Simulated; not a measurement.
# Simulated STM of Ir(100)-(3x1)-Au surface alloy, part 3 of 3

What would an STM show on Ir(100)-(3x1)-Au surface alloy at several biases?

Plane-wave DFT, LDA, built-in PAW (the session's first sound run).

So far, work function, upper face (eV): step 2 (relaxing the slab) 5.77; step 3 (images and spectra) 5.78.

## Step 4: Varying the input

Level of this step: plane-wave DFT, LDA, built-in PAW; Tersoff-Hamann images.

A run with a changed input: it repeats the earlier run that gave the images with kpoints.mp_grid.grid from [8, 22, 1] to [2, 6, 1]; its output block differs too.

The input, input.yaml:

```yaml
crystal:
  lattice:
    - [8.1458701193, 0.0, 0.0]
    - [0.0, 2.7152900398, 0.0]
    - [0.0, 0.0, 23.06]
  atoms:
    - { symbol: Ir, position: [0.1666666667, 0.5, 0.3686036427] }
    - { symbol: Ir, position: [0.5000000017, 0.5, 0.3686036427] }
    - { symbol: Ir, position: [0.8333333317, 0.5, 0.3686036427] }
    - { symbol: Ir, position: [1.7e-09, 0.0, 0.4518647008] }
    - { symbol: Ir, position: [0.3333333317, 0.0, 0.4518647008] }
    - { symbol: Ir, position: [0.6666666667, 0.0, 0.4518647008] }
    - { symbol: Ir, position: [0.1666666667, 0.5, 0.5329209982] }
    - { symbol: Ir, position: [0.4986930654, 0.5, 0.5331712048] }
    - { symbol: Ir, position: [0.8346402679, 0.5, 0.5331712048] }
    - { symbol: Ir, position: [0.0050244113, 0.0, 0.6112275852] }
    - { symbol: Ir, position: [0.3283089221, 0.0, 0.6112275852] }
    - { symbol: Au, position: [0.6666666667, 0.0, 0.6229493781] }
kpoints:
  mp_grid: { grid: [2, 6, 1] }
hamiltonian:
  xc: lda
scf:
  occupations: { method: fermi_dirac, width: 0.05 }
  convergence: { dr2_threshold: 1.0e-09 }
  n_extra_bands: 25
efield:
  axis: 3
  dipole_correction: true
  ramp_position: 0.97
  ramp_width: 0.06
output:
  band_densities: [{ e_range: [-0.5, 0] }, { e_range: [0, 0.5] }]
  write_potential: true
  write_density: true
  volumetric_format: npy
```

Run with:

```sh
$ dft run input.yaml --threads 4 --pin off --max-ram 6144MiB --backend cpu --events-out ev --progress --plain --runs-dir out
```

Numbers of over 12 decimals in the logs are rounded to 6 here.

The log of the run:

```text
[...]
Crystal: 12 atoms, lattice volume = 510.050 Å³
Basis set: ecut = 420 eV, 10067 PW (Γ)
Bands: 128, of which v1, the nominal top of the filled ones, is band 103 counted from 1 (102 counted from 0)
Symmetry: 4 space group operations
[...]
k-points: 8 of 12
[...]
SCF iter   1: F=—  HF=-141152.761068 eV  |F-HF|=—  |Δ(HF+E_count)|=         —  Δρ=1.00e-2  dr2=3.40e0  ethr=1.77e-3  p=0.036 e·Å  D=1.28e-2 V/Å  ΔV_dip=-0.29 eV  dr2_dipole=4.95e-1  V_vac-E_F(+/−)=5.31/5.60 eV  ⟨swp⟩=8.0  Hψ=4229  notcnv=0  defer=49
[...]
SCF iter  13: F=-141152.612405 eV  HF=-141152.612405 eV  |F-HF|=1.46e-10  |Δ(HF+E_count)|=   1.60e-9  Δρ=1.12e-7  dr2=2.08e-10  ethr=1.00e-12  p=0.011 e·Å  D=4.01e-3 V/Å  ΔV_dip=-0.09 eV  dr2_dipole=3.54e-13  V_vac-E_F(+/−)=5.86/5.95 eV  ⟨swp⟩=16.1  Hψ=3719  notcnv=0
SCF 1 converged in 13 iterations: F = -141152.612405 eV  dr2 = 2.08e-10
[...]
SCF converged after 13 iterations
Free energy (F): -141152.612405 eV
[...]
Internal energy: -141152.465876 eV  (E = F + TS)
E sigma→0 (E₀):  -141152.539140 eV
Entropy (-TS):   -0.146529 eV (-12.211 meV/atom)
Fermi energy:    4.469593 eV
Dipole field:    D = 0.004007 V/Å  (p = 0.011295 e·Å, saw-weighted, corrected)
Work function:   Φ+ = 5.8614 eV   Φ− = 5.9538 eV
[...]
--- Band table (eV; the first three rows and the last of 8) ---
  k-point 0: bands = [... 99 lower, 4.0524, 4.0543, 4.1855, 4.3066, 4.4551, 4.5230, 4.5840, 4.6878, ... 21 higher]
  k-point 1: bands = [... 99 lower, 3.7297, 3.7420, 3.9152, 4.2201, 4.2916, 4.3190, 4.5205, 4.5753, ... 21 higher]
  k-point 2: bands = [... 99 lower, 4.0786, 4.1495, 4.2402, 4.3591, 4.4346, 4.5713, 4.7193, 4.7584, ... 21 higher]
  k-point 7: bands = [... 99 lower, 5.0342, 5.0639, 5.2312, 5.2976, 5.4986, 5.8742, 6.0045, 6.0815, ... 21 higher]
--- Band densities, each state counted as filled ---
  window                                       electrons  max residual (eV)  cut levels
  e_range: [-0.5, 0]                            8.166667             3.5e-6           0
  e_range: [0, 0.5]                             6.666667             1.4e-5           0
```

Elapsed: 15 s, on 4 threads of AMD EPYC 7B13 (Zen 3), shared host; peak memory 1.7 GiB; 55 s of CPU time.

| quantity | this run | earlier run | difference |
| --- | --- | --- | --- |
| work function, upper face (eV) | 5.861 | 5.783 | 0.079 |
| work function, lower face (eV) | 5.954 | 5.878 | 0.076 |
| dipole along the normal (e·Å) | 0.01130 | 0.01165 | -3.5e-4 |
| decay constant at -0.5 V (Å⁻¹) | 1.307 | 1.326 | -0.019 |
| corrugation at -0.5 V, setpoint from 2.5 Å (Å) | 0.2156 | 0.2331 | -0.017 |
| decay constant at +0.5 V (Å⁻¹) | 1.254 | 1.291 | -0.037 |
| corrugation at +0.5 V, setpoint from 2.5 Å (Å) | 0.7262 | 0.3672 | 0.36 |

What moves beyond 0.01 in its unit (for the dipole 0.5 % and 5e-5 e·Å, for corrugations under 0.1 Å a tenth of their size): corrugation at +0.5 V, setpoint from 2.5 Å (+0.359 Å), work function, upper face (+0.0787 eV), work function, lower face (+0.0758 eV), dipole along the normal (-0.000354 e·Å) and decay constant at +0.5 V (-0.0367 Å⁻¹), among others.

The change shows in the results, which are not taken further.

## Step 5: A changed input

Another changed input: it repeats the earlier run that gave the images with kpoints.mp_grid.grid from [8, 22, 1] to [4, 11, 1]; its output block differs too.

Edit input.yaml of step 4 so:

```diff
@@ -19,3 +19,3 @@
 kpoints:
-  mp_grid: { grid: [2, 6, 1] }
+  mp_grid: { grid: [4, 11, 1] }
 hamiltonian:
```

The log of the run:

```text
[...]
Crystal: 12 atoms, lattice volume = 510.050 Å³
Basis set: ecut = 420 eV, 10067 PW (Γ)
Bands: 128, of which v1, the nominal top of the filled ones, is band 103 counted from 1 (102 counted from 0)
Symmetry: 4 space group operations
[...]
k-points: 18 of 44
[...]
SCF iter   1: F=—  HF=-141152.938133 eV  |F-HF|=—  |Δ(HF+E_count)|=         —  Δρ=9.64e-3  dr2=3.22e0  ethr=1.77e-3  p=0.036 e·Å  D=1.28e-2 V/Å  ΔV_dip=-0.29 eV  dr2_dipole=2.93e-1  V_vac-E_F(+/−)=5.25/5.54 eV  ⟨swp⟩=7.9  Hψ=9811  notcnv=0  defer=107
[...]
SCF iter  11: F=-141152.795531 eV  HF=-141152.795531 eV  |F-HF|=2.15e-9  |Δ(HF+E_count)|=   6.61e-9  Δρ=2.57e-7  dr2=4.19e-10  ethr=1.00e-12  p=0.011 e·Å  D=3.80e-3 V/Å  ΔV_dip=-0.09 eV  dr2_dipole=6.95e-11  V_vac-E_F(+/−)=5.78/5.87 eV  ⟨swp⟩=16.1  Hψ=8474  notcnv=0
SCF 1 converged in 11 iterations: F = -141152.795531 eV  dr2 = 4.19e-10
[...]
SCF converged after 11 iterations
Free energy (F): -141152.795531 eV
[...]
Internal energy: -141152.685131 eV  (E = F + TS)
E sigma→0 (E₀):  -141152.740331 eV
Entropy (-TS):   -0.110401 eV (-9.200 meV/atom)
Fermi energy:    4.551650 eV
Dipole field:    D = 0.003805 V/Å  (p = 0.010725 e·Å, saw-weighted, corrected)
Work function:   Φ+ = 5.7789 eV   Φ− = 5.8667 eV
[...]
--- Band table (eV; the first three rows and the last of 18) ---
  k-point 0: bands = [... 99 lower, 4.0810, 4.0813, 4.2074, 4.3088, 4.4695, 4.5643, 4.5970, 4.6944, ... 21 higher]
  k-point 1: bands = [... 99 lower, 3.8502, 3.9229, 4.1554, 4.2040, 4.3409, 4.5641, 4.5930, 4.6616, ... 21 higher]
  k-point 2: bands = [... 99 lower, 3.7323, 3.7464, 3.9175, 4.2042, 4.2863, 4.3878, 4.5024, 4.5799, ... 21 higher]
  k-point 17: bands = [... 99 lower, 5.0365, 5.0373, 5.1850, 5.2543, 5.4616, 5.7180, 5.8263, 5.8521, ... 21 higher]
--- Band densities, each state counted as filled ---
  window                                       electrons  max residual (eV)  cut levels
  e_range: [-0.5, 0]                            7.909091             2.4e-6           0
  e_range: [0, 0.5]                             7.454545             8.9e-5           0
```

Elapsed: 34 s, on 4 threads; peak memory 2.3 GiB.

| quantity | this run | earlier run | difference |
| --- | --- | --- | --- |
| work function, upper face (eV) | 5.779 | 5.783 | -0.0038 |
| work function, lower face (eV) | 5.867 | 5.878 | -0.011 |
| dipole along the normal (e·Å) | 0.01072 | 0.01165 | -9.2e-4 |
| decay constant at -0.5 V (Å⁻¹) | 1.332 | 1.326 | 0.0061 |
| corrugation at -0.5 V, setpoint from 2.5 Å (Å) | 0.2592 | 0.2331 | 0.026 |
| decay constant at +0.5 V (Å⁻¹) | 1.289 | 1.291 | -0.0014 |
| corrugation at +0.5 V, setpoint from 2.5 Å (Å) | 0.3935 | 0.3672 | 0.026 |

What moves beyond 0.01 in its unit (for the dipole 0.5 % and 5e-5 e·Å, for corrugations under 0.1 Å a tenth of their size): dipole along the normal (-0.000925 e·Å), corrugation at +0.5 V, setpoint from 2.5 Å (+0.0263 Å), corrugation at -0.5 V, setpoint from 2.5 Å (+0.0262 Å) and work function, lower face (-0.0114 eV).

The change shows in the results, which are not taken further.

## Step 6: What came out

```
work function                                                         : 5.78 eV
filled states, sample bias -0.1 V, setpoint the mean density at 2.5 Å : corrugation 0.28 Å, highest over Ir
filled states, sample bias -0.1 V, setpoint the mean density at 4 Å   : corrugation 0.074 Å, highest over Ir
filled states, sample bias -0.5 V, setpoint the mean density at 2.5 Å : corrugation 0.23 Å, highest over Au
filled states, sample bias -0.5 V, setpoint the mean density at 4 Å   : corrugation 0.078 Å, highest over Au
filled states, sample bias -1 V, setpoint the mean density at 2.5 Å   : corrugation 0.26 Å, highest over Ir
filled states, sample bias -1 V, setpoint the mean density at 4 Å     : corrugation 0.075 Å, highest over Ir
empty states, sample bias +0.1 V, setpoint the mean density at 2.5 Å  : corrugation 0.39 Å, highest over Au
empty states, sample bias +0.1 V, setpoint the mean density at 4 Å    : corrugation 0.23 Å, highest over Au
empty states, sample bias +0.5 V, setpoint the mean density at 2.5 Å  : corrugation 0.37 Å, highest over Ir
empty states, sample bias +0.5 V, setpoint the mean density at 4 Å    : corrugation 0.13 Å, highest over Au
empty states, sample bias +1 V, setpoint the mean density at 2.5 Å    : corrugation 0.37 Å, highest over Au
empty states, sample bias +1 V, setpoint the mean density at 4 Å      : corrugation 0.17 Å, highest over Au
```

What this shows: The bright spots lie over Ir or, by bias and height, over Au in the filled states and over Au or, by bias and height, over Ir in the empty states, with corrugations from 0.074 to 0.39 Å. Between 3 and 5 Å the density falls as exp(−2κz) with κ from 1.23 to 1.35 Å⁻¹, so the current drops by a factor of 12 to 15 per ångström. Windows of 0.1 eV or less hold few states of the mesh, so their images are sensitive to sampling. The Tersoff-Hamann model takes an s-wave tip and leaves out forces between tip and sample. Images nearer than 3 Å are at the edge of what it can describe. The in-plane cell was held at the value typed in, not relaxed. Spin-orbit coupling is left out, which matters for the bands of elements this heavy.

[Logs are printed without paths, hosts, clocks, repeated set-up lines and the standing remarks that a program may print on its own settings, such as how far it seeks lower states.]

[Hosts, paths, dates, database ids (printed as entryN), source tags and the programs' standing remarks are cut or masked in the printed files.]
